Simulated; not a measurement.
# Calculated records

**1T-ZrSeTe monolayer in a perpendicular field**

The cell holds 3 atoms: 1 Te, 1 Zr and 1 Se. Its edges and angles: a = 3.827 Å, b = 3.827 Å, c = 21.408 Å, α = 90.0°, β = 90.0°, γ = 120.0°. Vacuum lies along c.

```xyz
3
Lattice="3.8268 0.0000 0.0000 -1.9134 3.3141 0.0000 0.0000 0.0000 21.4083" Properties=species:S:1:pos:R:3
Te    1.9134    1.1047    9.0000
Zr    0.0000    0.0000   10.9043
Se    0.0000    2.2094   12.4083
```

```
method                                     : plane-wave DFT, PBE-D3(BJ), built-in PAW (and 1 further level or step)
program                                    : unnamed code
settings of one run                        : cutoff 420 eV, 12×12×1 k-mesh, smearing width 0.02585 eV, 1 layers, stack 1T-ZrSeTe monolayer
cost                                       : 4 runs, 3.6 min in all on 2 threads of Arm Neoverse N1, shared host (the runs of this entry)
notes                                      : The program’s warnings: xc potential rough in thin density. There is no gap over 0.03 eV, with or without the field. The main runs have no spin polarisation; a magnetic state could lie lower and would change these results. Spin-orbit coupling is left out, which matters for the bands of elements this heavy.
gap without field                          : none
work function, upper face                  : 4.92 eV
step between the vacuum levels             : 0.0515 eV
equivalent conductor thickness, atoms held : 5.71 Å
```

The induced dipole equals that of a perfect conductor 5.71 Å thick, while the outer atoms lie 3.41 Å apart. The two faces differ: the vacuum level above lies 0.05 eV higher than the one below.

[Logs are printed without paths, hosts, clocks, repeated set-up lines and the standing remarks that a program may print on its own settings, such as how far it seeks lower states.]

[Hosts, paths, dates, database ids (printed as entryN), source tags and the programs' standing remarks are cut or masked in the printed files.]

[Maps of the electrostatic potential energy from the program leave out the sawtooth potential of an applied field or a dipole correction, so their vacuum need not be flat; planar profiles and work functions include it.]
